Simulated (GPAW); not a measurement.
Records of electronic-structure calculations.

```
! title: Y2COS MXene monolayer: simulated STM images
! method: GPAW, PAW setups; slab in vacuum (and 1 further level or step)
! program: GPAW 26.7.0
! settings of one run: mode pw, cutoff 500 eV, PBE, k mesh (9, 9), fermi-dirac smearing, smearing width 0.05 eV, nbands 160, dipole on, probe 6.8 Å, height 3 Å, vac 9 Å, STM (-1.5, 2) V
! cost: 3 runs, 9.4 min in all on 1 thread of AMD EPYC 9B45 (Zen 5), shared host (the runs of this entry)
! notes: The images are of Tersoff-Hamann type: an s-wave tip, no tip-sample forces, heights closer than in a microscope. The relaxation of atoms and cell ran in a fully periodic cell without the dipole layer, so the atoms of this polar layer felt a small spurious field. The layer’s cell and atoms come from the relaxation; spin-orbit coupling and temperature are left out.
! work function, upper and lower face: 5.175 and 6.805 eV
! dipole along the normal: 0.102 e Å
! corrugation at -1.5 V: 0.485 Å
! corrugation at 2 V: 0.171 Å
CELL_PARAMETERS angstrom
3.60840 0.00000 0.00000
-1.80420 3.12497 0.00000
0.00000 0.00000 23.50800
ATOMIC_POSITIONS crystal
S 0.33333 0.66667 0.38285
Y 0.66667 0.33333 0.45259
C 0.00000 0.00000 0.51129
Y 0.33333 0.66667 0.58806
O 0.66667 0.33333 0.61715
```

[Logs are printed without paths, hosts, clocks, repeated set-up lines and the standing remarks that a program may print on its own settings, such as how far it seeks lower states.]

[Hosts, paths, dates, database ids (printed as entryN), source tags and the programs' standing remarks are cut or masked in the printed files.]
